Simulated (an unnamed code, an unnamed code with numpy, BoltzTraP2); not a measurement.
# NaLaTe2 (invented, CuAu-ordered zincblende type): |S| of holes against n = N_ionised, fitted and tested on a withheld row

System: NaLaTe2 (invented, CuAu-ordered zincblende type), 1 Na, 1 La and 2 Te in the cell, space group P-4m2. Cell as run: a = 5.008, b = 5.008, c = 7.169 Å, angles 90.0, 90.0, 90.0°, 4 atoms. From the study “NaLaTe2 (invented, CuAu-ordered zincblende type): polar coupling, polarons and model mobilities”.

Method: DFT PBEsol, scalar-relativistic, plane waves, PAW (unnamed code). Settings shared by all rows: cutoff 420 eV. The relaxation-time mobilities include in-scattering, computed again from the inputs after a first pass without it. The continuum model cannot tell whether a carrier traps itself on a few atoms, as holes do in many halides and oxides. Two models stand side by side: the polaron model dresses the carrier and counts polar modes alone, while the relaxation-time model keeps the bare mass and adds acoustic and impurity scattering, so their mobilities need not agree. Hellwarth's formula also reads low where kT is well under the phonon energy, by about 3kT/2ħω. These are closed-form models on parabolic, isotropic bands, good for trends.

Parabolic valleys; elastic rates added, polar scattering with in-scattering (Rode's ladder).

Results; the value marked ? is withheld:

| n = N_ionised (cm⁻³) | \|S\| of holes (μV/K) |
| --- | --- |
| 1.000e15 | 1194 |
| 1.000e16 | 996 |
| 1.000e17 | 800 |
| 1.000e18 | ? |
| 1.000e19 | 422 |
| 1.000e20 | 225 |

**Question.** What |S| of holes should the row at n = N_ionised = 1.000e18 cm⁻³ hold? Fit a suitable law to the other rows.

**Law.** For a non-degenerate semiconductor the Seebeck coefficient moves by (k/e) ln 10 = 198 μV/K for each decade of carriers, a straight line in log10 n. Only rows with |S| over 200 μV/K (a picked bound, near the onset of degeneracy) and past any maximum of |S| are used. In symbols, S = c0 + c1 log10 n, with |S| of holes in μV/K.

**Fit.** Least squares on 5 rows: the means are 17.4 for log10 n and 727.4 for the value; the sums about the means are Sxx = 17.2 and Sxy = -3319.8. So c1 = Sxy/Sxx = -193.01 and c0 = 727.4 − c1 × 17.4 = 4085.8.

| n = N_ionised (cm⁻³) | log10 n | computed | fit | computed − fit |
| --- | --- | --- | --- | --- |
| 1.000e15 | 15 | 1194 | 1190.7 | 3.3 |
| 1.000e16 | 16 | 996 | 997.6 | -1.6 |
| 1.000e17 | 17 | 800 | 804.6 | -4.6 |
| 1.000e19 | 19 | 422 | 418.6 | 3.4 |
| 1.000e20 | 20 | 225 | 225.6 | -0.6 |

The slope is -193 μV/K a decade, 97 % of the non-degenerate 198.

**Prediction.** At n = N_ionised = 1.000e18 cm⁻³, log10 n = 18, so the law predicts 611.6 μV/K. The computed value is 610 μV/K, 1.6 below the prediction (0.3 % of it). The row lies between fitted rows, so this is an interpolation. The miss is smaller than the rms residual of the fit, 3.1.

Measured cost of this study's runs, whether or not they are used above (PBEsol, NaLaTe2, 4 atoms), all on 2 threads of AMD EPYC 9R45 (Zen 5), shared host:

| program | run | k-mesh | cutoff | dense mesh | runs | wall time |
| --- | --- | --- | --- | --- | --- | --- |
| unnamed code | SCF | 4×4×4 | 420 eV | – | 2 | 1.4 to 1.6 s each |
| unnamed code | cell relaxation | 4×4×4 | 420 eV | – | 1 | 9.2 s |
| unnamed code | cell relaxation | 6×6×4 | 420 eV | – | 2 | 6 to 14 s each |
| unnamed code | SCF, dense-mesh levels and bands, from a saved state | 6×6×4 | 420 eV | 12×12×8 | 1 | 14 s |
| unnamed code | SCF and states at listed k-points, from a saved state | 6×6×4 | 420 eV | – | 3 | 4.8 to 16 s each |
| BoltzTraP2 | BoltzTraP2 interpolation and integration | – | – | 12×12×8 | 1 | 2.4 s |
| unnamed code | relaxation of atoms and states at listed k-points | 4×4×4 | 420 eV | – | 6 | 6.4 to 9.7 s each |
| unnamed code | DFPT phonons | 6×6×4 | 420 eV | – | 1 | 88 s |

[Hosts, paths, dates, database ids (printed as entryN), source tags and the programs' standing remarks are cut or masked in the printed files.]
